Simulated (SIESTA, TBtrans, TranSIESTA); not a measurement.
# Green-function transport: Cu chain with an S atom on top of one atom, part 2 of 6

How does Cu chain with an S atom on top of one atom carry current as the voltage rises? The current runs along the third cell vector; the first and last atoms are layers of the leads.

SIESTA 5.4.2, TranSIESTA 5.4.2 and TBtrans 5.4.2; PBEsol, numerical atomic orbitals (SZP), PseudoDojo norm-conserving files converted to PSML; Green functions with half-infinite leads (the session's first sound run).

So far. Step 2 (The electrode): SIESTA lists orbital radii in bohr. The longest on the lead's atoms, 6.25 bohr, is 3.31 Å, so two such orbitals overlap up to 6.62 Å; the nearest atoms of layers two apart are 11.50 Å apart. The projectors of the pseudopotentials let the Hamiltonian reach a little farther than the overlap. Step 3 (Self-consistent junction, 0 V): The open region is not held to a fixed charge; it ends 0.025 electron over neutrality, which is small.

In doubt: a PseudoDojo file used here is known to give poor structures and forces, which bears on pressures, cells, forces and phonons.

## 4. Transmission at zero bias

This step: PBEsol, numerical atomic orbitals (SZP), PseudoDojo norm-conserving files converted to PSML; open system by non-equilibrium Green functions (TBtrans 5.4.2).

T(E) comes from the Green function of the saved Hamiltonian with both leads attached, energy by energy.

File TBT.fdf:

```
TS.Voltage 0 eV
%block TBT.k
  1 0 0 0.0
  0 1 0 0.0
  0 0 1 0.0
%endblock TBT.k
%block TBT.Contour.line
  from -2.0125 eV to 2.0125 eV
  delta 0.025 eV
  method mid-rule
%endblock TBT.Contour.line
TBT.T.Bulk true
TBT.DOS.Gf true
TBT.T.Eig 3
TBT.Elecs.Eta 0.0001 eV
TBT.DOS.A true
TBT.Current.Orb true
%include DEV.fdf
```

Run with:

```bash
$ OMP_NUM_THREADS=1 mpirun -n 2 tbtrans TBT.fdf > main.tbt0.out
```

What it wrote:

```text
[set-up: chosen lines alone; mixer, timer, moment and ruler lines and repeats of a warning are left out throughout]
                           *  WELCOME TO TBtrans  *
reinit: Reading from file TBT.fdf
reinit: System Label: DEV
tbt: Number of transport k-points = 1
tbt: Electronic temperature (reference)             =  300.0000 K
tbt: No applied bias
tbt:           >> Electrodes <<
tbt: >> Left
tbt:   Chemical shift                               =    0.000000 eV
tbt:   Electronic temperature                       =  300.000000 K
tbt:   Electrode self-energy imaginary Eta          =  0.1000E-03 eV
tbt: >> Right
tbt:   Chemical shift                               =    0.000000 eV
tbt:   Electronic temperature                       =  300.000000 K
tbt:   Electrode self-energy imaginary Eta          =  0.1000E-03 eV
ts:              >> TBtrans contour <<
 Left principal cell is perfect!
 Right principal cell is perfect!
Region (6): [A]-device
  [ 5 -- 10 ]
  [ 1 -- 4 ]
  [ 5 -- 6 ]
  [ 11 -- 14 ]
  [ 9 -- 10 ]
Region (3): [TRI] device region
tbt: [memory] sum of electrode and sparse: 497.883 kB
tbt: Estimated file size of DEV.TBT.nc: 2.500 MB
[...]
Currents (ensure entire Fermi function window):
Left -> Right, V [V] / I [A]:  0.00000     V /  0.00000     A
Left -> Right, V [V] / P [W]:  0.00000     V /  0.00000     W
```

The job ended after 2.2 s (2 MPI ranks of Arm Neoverse V1, shared host; peak memory 0.18 GiB).

This step gave:

```yaml
transmission_at_the_fermi_level: 0.01325
open_channels_of_the_lead: 0.9995
conductance: 0.1048 G₀
thermopower: 179.4 μV/K
```

One spin. Transmission against energy, zero at the Fermi level:

```
energy (eV)  transmission
     -2.000         0.985
     -1.800         0.445
     -1.600          1.18
     -1.400          2.45
     -1.200          1.48
     -1.000          1.73
     -0.800          1.77
     -0.775          1.80
     -0.600          2.14
     -0.400          1.44
     -0.200         0.699
      0.000        0.0133
      0.200        0.0283
      0.400        0.0272
      0.600        0.0469
      0.800         0.148
      1.000         0.481
      1.200         0.894
      1.400         1.000
      1.600         0.968
      1.800         0.927
      2.000         0.900
```

Mulliken DOS an atom, one spin over height of the atomic layer and energy from the Fermi level.

Values in states/eV, 22 rows by 5 columns, each cell a mean:
```
0.1 0.1 0.1 0.1 0.1
0.1 0.1 0.1 0.1 0.1
0.1 0.2 0.2 0.2 0.1
0.1 0.2 0.2 0.2 0.1
0.1 0.2 0.4 0.2 0.1
0.1 0.2 0.4 0.2 0.1
0.1 0.2 0.3 0.2 0.1
0.1 0.2 0.2 0.2 0.1
0.2 0.2 0.2 0.2 0.2
0.2 0.2 0.2 0.2 0.2
0.4 0.2 0.2 0.2 0.4
3.8 1.3 0.7 1.3 3.8
7.8 1.5 1.0 1.5 7.8
2.7 2.4 0.9 2.4 2.7
1.8 6.9 0.6 6.9 1.8
1.0 1.9 0.3 1.9 1.0
0.5 1.8 0.3 1.8 0.5
0.9 2.3 0.9 2.3 0.9
1.8 2.2 0.7 2.2 1.8
2.6 2.2 0.4 2.2 2.6
0.2 0.3 1.4 0.3 0.2
0.2 0.1 0.8 0.1 0.2
```
Columns: height of the atomic layer (Å) from 10.3 to 19.6; rows upwards: energy from the Fermi level (eV) from -2 to 2.

One spin. Open channels of the lead against energy, zero at the Fermi level:

```
energy (eV)  open channels of the lead
     -2.000                      1.000
     -1.900                      1.000
     -1.800                      1.000
     -1.700                      1.000
     -1.600                       2.97
     -1.500                       2.99
     -1.400                       3.00
     -1.300                       3.00
     -1.200                       3.00
     -1.100                       3.00
     -1.000                       3.00
     -0.900                       3.00
     -0.800                       4.99
     -0.700                       4.00
     -0.600                       4.00
     -0.500                       5.98
     -0.400                       5.98
     -0.300                       5.98
     -0.200                       4.00
     -0.100                       3.99
      0.000                      1.000
      0.100                      1.000
      0.200                      1.000
      0.300                      1.000
      0.400                      1.000
      0.500                      1.000
      0.600                      1.000
      0.700                      1.000
      0.800                      1.000
      0.900                      1.000
      1.000                      1.000
      1.100                      1.000
      1.200                      1.000
      1.300                      1.000
      1.400                      1.000
      1.500                      1.000
      1.600                      1.000
      1.700                      1.000
      1.800                      1.000
      1.900                      1.000
      2.000                      1.000
```

The eigenchannel transmission by energy, zero at the Fermi level:

```
energy (eV)  channel 1  channel 2  channel 3
     -2.000      0.985    2.1e-11    3.6e-13
     -1.900      0.954    3.2e-12    3.0e-12
     -1.800      0.445     1.1e-9    1.4e-11
     -1.700      0.927    5.2e-10    1.6e-10
     -1.600      0.999      0.177    0.00521
     -1.500      0.928      0.650      0.452
     -1.400      0.999      0.913      0.535
     -1.300      0.962      0.886      0.295
     -1.200      0.919      0.551    0.00546
     -1.100      0.827      0.467      0.372
     -1.000      0.729      0.716      0.289
     -0.900      0.771      0.660      0.245
     -0.800      0.747      0.642      0.230
     -0.700      0.693      0.219      0.216
     -0.600      0.993      0.588      0.363
     -0.500      0.922      0.216      0.149
     -0.400      0.973      0.224      0.128
     -0.300      0.606      0.223      0.129
     -0.200      0.248      0.214      0.123
     -0.100      0.198      0.171     0.0883
      0.000     0.0133     2.5e-7     1.2e-7
      0.100     0.0276     1.6e-9    8.4e-10
      0.200     0.0283    2.4e-10    2.3e-10
      0.300     0.0268    2.1e-10    6.3e-11
      0.400     0.0272    2.0e-10    2.1e-11
      0.500     0.0325    2.0e-10    7.9e-12
      0.600     0.0469    1.9e-10    3.1e-12
      0.700     0.0796    1.8e-10    1.3e-12
      0.800      0.148    1.6e-10    5.8e-13
      0.900      0.278    1.4e-10    2.9e-13
      1.000      0.481    1.3e-10    1.6e-13
      1.100      0.715    1.2e-10    1.0e-13
      1.200      0.894    1.1e-10    7.4e-14
      1.300      0.980    1.1e-10    7.3e-14
      1.400      1.000    1.0e-10    8.2e-14
      1.500      0.989    9.6e-11    9.9e-14
      1.600      0.968    9.2e-11    1.3e-13
      1.700      0.946    8.9e-11    1.8e-13
      1.800      0.927    8.6e-11    2.8e-13
      1.900      0.912    8.4e-11    4.7e-13
      2.000      0.900    8.2e-11    8.7e-13
```

The conductance is 0.105 G0. That is a thermal mean; T at the Fermi level itself gives 0.0133 G0. By hand: With G0 = 2e²/h = 77.48 µS, G = 0.105 × 77.48 µS = 8.12 µS, a resistance of 123 kΩ.

(Part 2 of 6 ends here.)

[Logs are printed without paths, hosts, clocks, repeated set-up lines and the standing remarks that a program may print on its own settings, such as how far it seeks lower states.]

[Hosts, paths, dates, database ids (printed as entryN), source tags and the programs' standing remarks are cut or masked in the printed files.]

[The hand estimate by Mott's formula is printed only where it lies within 25 % of the full integral.]
